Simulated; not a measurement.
# The Bi2Te3 quintuple layer monolayer under a gate

Aim: charge, voltage and capacitance of the Bi2Te3 quintuple layer monolayer in a field-effect set-up.

Program: an electronic-structure code. Level of theory: plane-wave DFT, PBE-D3(BJ), built-in PAW. Results are calculated unless marked as measured.

## Step 1: Starting point

The cell holds 5 atoms: 3 Te and 2 Bi. Cell: a = 4.440 Å, b = 4.440 Å, c = 45.400 Å, α = 90.0°, β = 90.0°, γ = 120.0°. Vacuum lies along c.

## Step 2: Relaxing the slab

The starting cell is a guess, so the in-plane lattice and the atoms are relaxed first, with the slab cut off from its images along the normal.

The input, input.yaml:

```yaml
crystal:
  lattice:
    - [4.44, 0.0, 0.0]
    - [-2.22, 3.8451527928, 0.0]
    - [0.0, 0.0, 45.4000000022]
  atoms:
    - { symbol: Te, position: [0.3333333333, 0.6666666667, 0.4207048458] }
    - { symbol: Bi, position: [0.6666666667, 0.3333333333, 0.4570484581] }
    - { symbol: Te, position: [0.0, 0.0, 0.5] }
    - { symbol: Bi, position: [0.3333333333, 0.6666666667, 0.5429515419] }
    - { symbol: Te, position: [0.6666666667, 0.3333333333, 0.5792951542] }
  periodic: [true, true, false]
kpoints:
  mp_grid: { grid: [12, 12, 1] }
hamiltonian:
  xc: pbe
  dispersion: d3bj
scf:
  occupations: { method: fermi_dirac, width: 0.05 }
  convergence: { dr2_threshold: 1.0e-09 }
relax:
  f_tol: 0.004
  max_steps: 90
  cell: {}
output:
  write_potential: true
  write_density: true
  volumetric_format: npy
```

Run with:

```console
$ dft run input.yaml --threads 4 --pin off --max-ram 16384MiB --backend cpu --events-out ev --progress --plain --runs-dir out
```

Numbers of over 12 decimals in the logs are rounded to 6 here.

The log of the run:

```text
Warning: relax.cell: scf.convergence.dr2_threshold = 1e-9 eV is looser than the 1.69010275792e-10 eV advised for a relaxation that steers and ends on the stress (1e-10 eV for each atom of the cell: 5, times the square of relax.cell.stress_2d_tol = 0.05 N/m over 17.2 Å (the atoms' height at the walk's start and 5 Å past either face), 2.907e-2 GPa, over a crystal's default 0.05). What an SCF threshold leaves in a stress goes as its square root, and in the free energy as the threshold itself, and one threshold admits the most on a small cell: [figures from the program's tests cut] Set scf.convergence.dr2_threshold to 1.69010275792e-10 eV or tighter. [rest of the remark cut]
Engine: dft, aarch64-unknown-linux-gnu
Pseudopotentials: kind: paw
Pseudopotential: Te, paw, valence charge 16, recommended cutoff 420 eV (normal), Te.paw
Pseudopotential: Bi, paw, valence charge 15, recommended cutoff 420 eV (normal), Bi.paw
Functional definition: PBE
  parameter kappa = 0.804
  parameter beta = 0.066725
  exchange = pbe_x(kappa = kappa, mu = beta*pi^2/3)
  correlation = pbe_c(beta = beta)
Crystal: 5 atoms, lattice volume = 775.091 Å³
Basis set: ecut = 420 eV, 15253 PW (Γ), exchange–correlation on 60×60×640 points (8 copies of the dense FFT grid, shifted against one another)
Bands: 47, of which v1, the nominal top of the filled ones, is band 39 counted from 1 (38 counted from 0)
Symmetry: 12 space group operations
Space group: P-3m1 (ITA 164), of the structure as read, at distance tolerance 9.2e-5 Å
k-points: 19 of 144
Non-local potential: Te, projectors of the file, l = 0: 2, l = 1: 2, l = 2: 2, l = 3: 2
Non-local potential: Bi, projectors of the file, l = 0: 2, l = 1: 2, l = 2: 2, l = 3: 2
PAW form: soft (Blöchl's): semilocal exchange-correlation on the pseudo side does not see the compensation charge
PAW one-centre angular grid: Te, 590 points (default); XC on 64 Gauss nodes
PAW one-centre angular grid: Bi, 590 points (default); XC on 64 Gauss nodes
Initial density: superposition of atomic densities (neutral atoms: chi_scale 0, normalization atom), corrected by the library's trained network
Initial wavefunctions: pseudopotential atomic-orbital guess
Functional: x = pbe(κ = 0.804, μ = 0.219515), c = pbe(β = 0.066725)
SCF iter   1: F=—  HF=-45735.836086 eV  |F-HF|=—  |Δ(HF+E_count)|=         —  Δρ=8.07e-4  dr2=6.33e-2  ethr=1.77e-3  ⟨swp⟩=20.0  Hψ=6012  notcnv=0  defer=3
preconditioner: auto → Resta (q_TF=auto, 1.861 Å⁻¹)  ε∞=1.7  [insulator: Δε(μ)=0.772 eV  Ē_g=8.364 eV  σ=0.050 eV  W_gap=1.00  n_scr=104 (ndim 8)  ℏωp=7.1 eV  f_vac=0.755  D(μ)=0.00/eV (n_scr^D=0)  ε∞_Penn≈1.7  vacuum switching on, ρ_ref=5.1e-3 e/Å³]
SCF iter   2: F=—  HF=-45735.855078 eV  |F-HF|=—  |Δ(HF+E_count)|=   1.90e-2  Δρ=1.51e-3  dr2=2.18e-1  ethr=8.11e-5  ⟨swp⟩=5.2  Hψ=2343  notcnv=0  defer=24
SCF iter   3: F=—  HF=-45735.832236 eV  |F-HF|=—  |Δ(HF+E_count)|=   2.28e-2  Δρ=2.09e-4  dr2=4.49e-4  ethr=8.11e-5  ⟨swp⟩=3.6  Hψ=1271  notcnv=0  defer=24
SCF iter   4: F=—  HF=-45735.833053 eV  |F-HF|=—  |Δ(HF+E_count)|=   8.16e-4  Δρ=1.02e-4  dr2=9.46e-5  ethr=5.76e-7  ⟨swp⟩=3.7  Hψ=1985  notcnv=0  defer=24
SCF iter   5: F=—  HF=-45735.833206 eV  |F-HF|=—  |Δ(HF+E_count)|=   1.54e-4  Δρ=4.18e-5  dr2=1.12e-5  ethr=1.21e-7  ⟨swp⟩=2.8  Hψ=1551  notcnv=0  defer=24
SCF iter   6: F=—  HF=-45735.833240 eV  |F-HF|=—  |Δ(HF+E_count)|=   3.35e-5  Δρ=8.57e-6  dr2=1.16e-6  ethr=1.44e-8  ⟨swp⟩=3.0  Hψ=1730  notcnv=0  defer=24
SCF iter   7: F=—  HF=-45735.833395 eV  |F-HF|=—  |Δ(HF+E_count)|=   1.55e-4  Δρ=2.51e-6  dr2=7.35e-8  ethr=1.49e-9  ⟨swp⟩=3.3  Hψ=1995  notcnv=0  defer=24
SCF iter   8: F=—  HF=-45735.833395 eV  |F-HF|=—  |Δ(HF+E_count)|=   1.36e-7  Δρ=7.86e-7  dr2=6.25e-9  ethr=9.43e-11  ⟨swp⟩=2.9  Hψ=1770  notcnv=0  defer=24
SCF iter   9: F=-45735.833395 eV  HF=-45735.833395 eV  |F-HF|=1.85e-9  |Δ(HF+E_count)|=   1.49e-8  Δρ=2.03e-7  dr2=4.08e-10  ethr=1.28e-12  ⟨swp⟩=12.8  Hψ=7242  notcnv=0
SCF 1 converged in 9 iterations: F = -45735.833395 eV  dr2 = 4.08e-10
  greatest PAW one-centre occupation: 0.998 electrons in one spin orbital (limit 2), on the Te atom at site 4 (counted from 0), in its partial waves of l = 2
relax step   1: F+E_penalty+E_count = -45735.83339470 eV  Δ(F+E_penalty+E_count) = +0.000e0 eV  max|allowed force component| = 2.955e-1 eV/Å  Δτ_max = 0.0000 Å  P = -0.192 N/m  Ω = 775.091 Å³  fix = [c, alpha, beta]  reactions: c +0.000 N/m  (9 SCF iters, accepted)
Crystal: 5 atoms, lattice volume = 762.653 Å³
Basis set: ecut = 420 eV, 15037 PW (Γ), exchange–correlation on 60×60×640 points (8 copies of the dense FFT grid, shifted against one another)
Initial density: handed on by an earlier stage of this run
Initial wavefunctions: those handed on with the density
iter 1 solved again at ethr=3.57e-5 eV; its pass at ethr=3.10e-3 eV (dr2=2.79e-2 eV) is discarded
SCF iter   1: F=—  HF=-45735.871264 eV  |F-HF|=—  |Δ(HF+E_count)|=         —  Δρ=2.23e-3  dr2=2.79e-2  ethr=3.57e-5  ⟨swp⟩=3.5  Hψ=6267  notcnv=0  defer=1
preconditioner: auto → Resta (q_TF=auto, 1.866 Å⁻¹)  ε∞=1.8  [insulator: Δε(μ)=1.019 eV  Ē_g=8.215 eV  σ=0.050 eV  W_gap=1.00  n_scr=104 (ndim 8)  ℏωp=7.1 eV  f_vac=0.746  D(μ)=0.00/eV (n_scr^D=0)  ε∞_Penn≈1.8  vacuum switching on, ρ_ref=4.9e-3 e/Å³]
SCF iter   2: F=—  HF=-45735.869975 eV  |F-HF|=—  |Δ(HF+E_count)|=   1.29e-3  Δρ=1.21e-3  dr2=1.35e-2  ethr=3.57e-5  ⟨swp⟩=2.8  Hψ=1473  notcnv=0
SCF iter   3: F=—  HF=-45735.874148 eV  |F-HF|=—  |Δ(HF+E_count)|=   4.17e-3  Δρ=7.29e-4  dr2=4.26e-2  ethr=1.73e-5  ⟨swp⟩=3.5  Hψ=1656  notcnv=0  defer=1  recentre
SCF iter   4: F=—  HF=-45735.870262 eV  |F-HF|=—  |Δ(HF+E_count)|=   3.89e-3  Δρ=2.25e-4  dr2=4.86e-4  ethr=1.73e-5  ⟨swp⟩=2.5  Hψ=1248  notcnv=0
SCF iter   5: F=—  HF=-45735.870374 eV  |F-HF|=—  |Δ(HF+E_count)|=   1.12e-4  Δρ=7.66e-5  dr2=3.63e-5  ethr=6.23e-7  ⟨swp⟩=2.9  Hψ=1653  notcnv=0
SCF iter   6: F=—  HF=-45735.870408 eV  |F-HF|=—  |Δ(HF+E_count)|=   3.38e-5  Δρ=1.56e-5  dr2=1.73e-6  ethr=4.65e-8  ⟨swp⟩=2.7  Hψ=1720  notcnv=0
SCF iter   7: F=—  HF=-45735.870563 eV  |F-HF|=—  |Δ(HF+E_count)|=   1.55e-4  Δρ=5.78e-6  dr2=1.39e-7  ethr=2.22e-9  ⟨swp⟩=3.7  Hψ=2004  notcnv=0
SCF iter   8: F=—  HF=-45735.870563 eV  |F-HF|=—  |Δ(HF+E_count)|=   2.07e-7  Δρ=8.89e-7  dr2=6.03e-9  ethr=1.79e-10  ⟨swp⟩=2.7  Hψ=1659  notcnv=0
SCF iter   9: F=-45735.870563 eV  HF=-45735.870563 eV  |F-HF|=3.35e-10  |Δ(HF+E_count)|=   8.39e-9  Δρ=1.98e-7  dr2=2.68e-10  ethr=1.28e-12  ⟨swp⟩=12.8  Hψ=7032  notcnv=0
SCF 2 converged in 9 iterations: F = -45735.870563 eV  dr2 = 2.68e-10
[...]
SCF iter   4: F=—  HF=-45735.886205 eV  |F-HF|=—  |Δ(HF+E_count)|=   2.28e-5  Δρ=5.81e-5  dr2=3.51e-5  ethr=5.16e-7  ⟨swp⟩=1.9  Hψ=1068  notcnv=0
SCF iter   5: F=—  HF=-45735.886246 eV  |F-HF|=—  |Δ(HF+E_count)|=   4.14e-5  Δρ=1.24e-5  dr2=1.13e-6  ethr=4.49e-8  ⟨swp⟩=2.4  Hψ=1283  notcnv=0
SCF iter   6: F=—  HF=-45735.886396 eV  |F-HF|=—  |Δ(HF+E_count)|=   1.50e-4  Δρ=2.37e-6  dr2=3.24e-8  ethr=1.45e-9  ⟨swp⟩=3.1  Hψ=1740  notcnv=0
SCF iter   7: F=—  HF=-45735.886396 eV  |F-HF|=—  |Δ(HF+E_count)|=   3.73e-8  Δρ=6.33e-7  dr2=3.57e-9  ethr=4.15e-11  ⟨swp⟩=3.1  Hψ=1842  notcnv=0
SCF iter   8: F=-45735.886396 eV  HF=-45735.886396 eV  |F-HF|=3.71e-10  |Δ(HF+E_count)|=   3.84e-9  Δρ=1.73e-7  dr2=2.71e-10  ethr=1.28e-12  ⟨swp⟩=11.9  Hψ=6774  notcnv=0
SCF 3 converged in 8 iterations: F = -45735.886396 eV  dr2 = 2.71e-10
relax step   3: F+E_penalty+E_count = -45735.88639585 eV  Δ(F+E_penalty+E_count) = -1.583e-2 eV  max|allowed force component| = 4.438e-2 eV/Å  Δτ_max = 0.0275 Å  P = -0.583 N/m  Ω = 755.479 Å³  energy of the carried Pulay correction = +7.677e-4 eV  fix = [c, alpha, beta]  reactions: c -0.000 N/m  (8 SCF iters, accepted)
[...]
relax step   4: F+E_penalty+E_count = -45735.89040007 eV  Δ(F+E_penalty+E_count) = -4.004e-3 eV  max|allowed force component| = 1.289e-2 eV/Å  Δτ_max = 0.0111 Å  P = -0.019 N/m  Ω = 746.436 Å³  energy of the carried Pulay correction = +1.128e-3 eV  fix = [c, alpha, beta]  reactions: c -0.000 N/m  (7 SCF iters, accepted)
[...]
relax step   5: F+E_penalty+E_count = -45735.89053849 eV  Δ(F+E_penalty+E_count) = -1.384e-4 eV  max|allowed force component| = 2.001e-3 eV/Å  Δτ_max = 0.0064 Å  P = +0.003 N/m  Ω = 745.225 Å³  energy of the carried Pulay correction = +1.177e-3 eV  fix = [c, alpha, beta]  reactions: c +0.000 N/m  (7 SCF iters, accepted)
Initial wavefunctions: pseudopotential atomic-orbital guess (no wavefunctions were taken with the density)
iter 1 solved again at ethr=2.38e-6 eV; its pass at ethr=3.10e-3 eV (dr2=1.86e-3 eV) is discarded
SCF iter   1: F=—  HF=-45735.889186 eV  |F-HF|=—  |Δ(HF+E_count)|=         —  Δρ=2.19e-5  dr2=6.44e-7  ethr=2.38e-6  ⟨swp⟩=5.0  Hψ=8623  notcnv=0
eigensolver tolerance schedule: the retry pair's looser diagonalisation over-reported the residual by 2881.34 of it (diagonalisation noise at an unbounded share of the residual, at the tolerance the schedule requests for it); recorded, not acted on — ethr = c·dr2/N_el stays at c = 1.0e-1
preconditioner: auto → Resta (q_TF=auto, 1.873 Å⁻¹)  ε∞=1.7  [insulator: Δε(μ)=1.069 eV  Ē_g=8.315 eV  σ=0.050 eV  W_gap=1.00  n_scr=104 (ndim 8)  ℏωp=7.2 eV  f_vac=0.747  D(μ)=0.00/eV (n_scr^D=0)  ε∞_Penn≈1.7  vacuum switching on, ρ_ref=5.0e-3 e/Å³]
SCF iter   2: F=—  HF=-45735.889374 eV  |F-HF|=—  |Δ(HF+E_count)|=   1.88e-4  Δρ=1.01e-5  dr2=1.31e-7  ethr=8.26e-10  ⟨swp⟩=5.5  Hψ=3048  notcnv=0
SCF iter   3: F=—  HF=-45735.889375 eV  |F-HF|=—  |Δ(HF+E_count)|=   2.27e-7  Δρ=2.25e-6  dr2=2.12e-8  ethr=1.69e-10  ⟨swp⟩=3.4  Hψ=1836  notcnv=0
SCF iter   4: F=—  HF=-45735.889375 eV  |F-HF|=—  |Δ(HF+E_count)|=   6.44e-9  Δρ=6.67e-7  dr2=6.73e-9  ethr=2.72e-11  ⟨swp⟩=3.7  Hψ=1790  notcnv=0
SCF iter   5: F=—  HF=-45735.889375 eV  |F-HF|=—  |Δ(HF+E_count)|=   2.20e-9  Δρ=4.45e-7  dr2=1.47e-8  ethr=8.63e-12  ⟨swp⟩=3.2  Hψ=1544  notcnv=0
SCF iter   6: F=—  HF=-45735.889375 eV  |F-HF|=—  |Δ(HF+E_count)|=   1.63e-9  Δρ=1.81e-7  dr2=1.34e-9  ethr=8.63e-12  ⟨swp⟩=1.4  Hψ=935  notcnv=0
SCF iter   7: F=-45735.889375 eV  HF=-45735.889375 eV  |F-HF|=3.64e-10  |Δ(HF+E_count)|=  1.75e-10  Δρ=4.64e-8  dr2=3.15e-11  ethr=1.28e-12  ⟨swp⟩=16.9  Hψ=7085  notcnv=0
SCF 6 converged in 7 iterations: F = -45735.889375 eV  dr2 = 3.15e-11
  greatest PAW one-centre occupation: 0.998 electrons in one spin orbital (limit 2), on the Te atom at site 2 (counted from 0), in its partial waves of l = 2
relax step   6: F+E_penalty+E_count = -45735.88937457 eV  Δ(F+E_penalty+E_count) = +1.164e-3 eV  max|allowed force component| = 2.098e-3 eV/Å  Δτ_max = 0.0000 Å  P = +0.002 N/m  Ω = 745.225 Å³  fix = [c, alpha, beta]  reactions: c +0.000 N/m  stress off target by 2.39e-3 N/m on what of the cell is left free  SCF on the basis re-selected at this cell (its energy is not comparable with the rows above)  (7 SCF iters)
basis re-selected at this cell: Δ(F+E_penalty+E_count) = +1.164e-3 eV, ΔP = -0.001 N/m vs the last step (what re-selecting the basis moved, of the pressure what is left beyond the Pulay correction that the steps carried, after the strain that the cell walked since its last selection, with what the two solves' SCF thresholds leave and, on support functions, any second-order correction that the steps lacked; it is no m [...]
WARN: The output density's exchange-correlation potential varies sharply where the density is thin. Do not read a vacuum level from v_tot or v_xc, or from such a field of the output density. On a cell that repeats whose density bears no net charge and no dipole along the vacuum's axis use v_es (v_loc + v_h of the components); under efield.dipole_correction with no amplitude use v_es + v_field, which holds any externa [...]
SCF converged after 7 iterations
Free energy (F): -45735.889375 eV
Harris-Foulkes:  -45735.889375 eV  (|F-HF|=3.64e-10)
Internal energy: -45735.889372 eV  (E = F + TS)
E sigma→0 (E₀):  -45735.889373 eV
Entropy (-TS):   -0.000002 eV (-0.000 meV/atom)
Fermi energy:    -4.774382 eV
--- Per-component energies (eV) ---
  E_band       = -2087.039463
  E_kinetic    = 1143.718387
  E_local      = -280162.039526  (includes V_loc(G=0)·N_el)
  E_nonlocal   = 192.042739
  E_hartree    = 139526.124767
  E_xc         = -675.987648
  E_vxc        = -601.127206  (∫ρ·V_xc dr)
  E_paw        = -35312.705443  (= ΣΔE_a)
  E_vpaw       = -1711.883053  (= ΣTr[D̂ρ^β])
  E_aug_tail   = -0.001417  (compensation charges beyond the density's cutoff)
  E_ewald      = 129554.740891
  E_disp       = -1.782122  (pairwise vdW)
  E_smearing   = -0.000002  (= −TS)
  E_closure    = 0.000000  (closes the sum)
  Σ components = -45735.889375   (vs F -45735.889375, Δ=0.00e0)
--- Forces (eV/Å), atoms counted from 1 ---
  atom   1  Te    -0.00000000     0.00000000    -0.00209762
  atom   2  Bi     0.00000000    -0.00000000     0.00093257
  atom   3  Te    -0.00000000    -0.00000000     0.00000000
  atom   4  Bi    -0.00000000     0.00000000    -0.00093257
  atom   5  Te     0.00000000    -0.00000000     0.00209762
  max |Σ_I F_I| component: 9.25e-18 eV/Å
--- 2D stress c σ (N/m, compression-positive) ---
        0.002394       0.000000      -0.000000
        0.000000       0.002394      -0.000000
       -0.000000      -0.000000       0.000000
  P = ½ c Tr σ = 0.0024 N/m
--- Band table (eV; the first three rows and the last of 19) ---
  k-point 0: bands = [... 35 lower, -6.1967, -5.8194, -5.6664, -5.6664, -4.3237, -3.7679, -3.7679, -2.9409, ... 4 higher]
  k-point 1: bands = [... 35 lower, -6.2495, -5.7494, -5.6281, -5.3976, -4.0998, -3.6738, -3.6568, -2.9672, ... 4 higher]
  k-point 2: bands = [... 35 lower, -6.5450, -5.7521, -5.6236, -5.4184, -3.8809, -3.4194, -3.3370, -2.5749, ... 4 higher]
  k-point 18: bands = [... 35 lower, -7.6760, -6.5466, -5.8307, -5.8307, -3.4650, -2.7946, -2.7946, -1.5100, ... 4 higher]
  the weakly bound empty levels are not read free of the cell's end (no_gap_told)
--- Relaxed structure (5 steps of the walk, 5 accepted, 1 SCFs on fresh bases) ---
  F+E_penalty+E_count = -45735.88937457 eV   max|allowed force component| = 2.098e-3 eV/Å   (the final SCF, on the basis selected at the relaxed cell)
  cell:  # Å, volume = 745.2253 Å³
    - [4.353620, 0.0, 0]
    - [-2.176810, 3.770346, 0]
    - [0, 0, 45.4000000022]
  atoms:
    - { symbol: Te, position: [0.333333, 0.666667, 0.416646] }
    - { symbol: Bi, position: [0.666667, 0.333333, 0.454921] }
    - { symbol: Te, position: [0, 0, 0.500000] }
    - { symbol: Bi, position: [0.333333, 0.666667, 0.545079] }
    - { symbol: Te, position: [0.666667, 0.333333, 0.583354] }
```

Elapsed: 70 s, on 4 threads of Arm Neoverse V1, shared host; peak memory 1.5 GiB; 4.5 min of CPU time.

The steps of the relaxation:

| step | energy less that of the first step (eV) | largest force component (eV/Å) | volume (Å³) |
| --- | --- | --- | --- |
| 1 | 0.0000 | 0.2955 | 775.09 |
| 2 | -0.0372 | 0.2159 | 762.65 |
| 3 | -0.0530 | 0.0444 | 755.48 |
| 4 | -0.0570 | 0.0129 | 746.44 |
| 5 | -0.0571 | 0.0020 | 745.23 |
| 6* | -0.0560 | 0.0021 | 745.23 |

Relaxation steps marked * repeat the geometry before them on a plane-wave basis chosen anew for their cell, so energy and pressure can jump there.

Forces are held to the 12 operations that the run works with; a distortion that breaks them can't arise in this run.

| cell as run | before | after | change |
| --- | --- | --- | --- |
| a (Å) | 4.440 | 4.354 | -1.9 % |
| b (Å) | 4.440 | 4.354 | -1.9 % |

The atoms that moved most (Å, along periodic axes as changes of fractional coordinates times the final cell, across vacuum about the mean position):

| atom | dx | dy | dz | length |
| --- | --- | --- | --- | --- |
| Te1 | 0.000 | 0.000 | -0.184 | 0.184 |
| Te5 | 0.000 | 0.000 | 0.184 | 0.184 |
| Bi2 | 0.000 | 0.000 | -0.097 | 0.097 |
| Bi4 | 0.000 | 0.000 | 0.097 | 0.097 |

The relaxed structure:

```xyz
5
Lattice="4.3536 0.0000 0.0000 -2.1768 3.7703 0.0000 0.0000 0.0000 45.4000" Properties=species:S:1:pos:R:3
Te    0.0000    2.5136   18.9157
Bi    2.1768    1.2568   20.6534
Te    0.0000    0.0000   22.7000
Bi    0.0000    2.5136   24.7466
Te    2.1768    1.2568   26.4843
```

The lattice constant a goes from 4.440 to 4.354 Å.

(Continued in part 2 of 3.)

[Logs are printed without paths, hosts, clocks, repeated set-up lines and the standing remarks that a program may print on its own settings, such as how far it seeks lower states.]

[Hosts, paths, dates, database ids (printed as entryN), source tags and the programs' standing remarks are cut or masked in the printed files.]

[Maps of the electrostatic potential energy from the program leave out the sawtooth potential of an applied field or a dipole correction, so their vacuum need not be flat; planar profiles and work functions include it.]
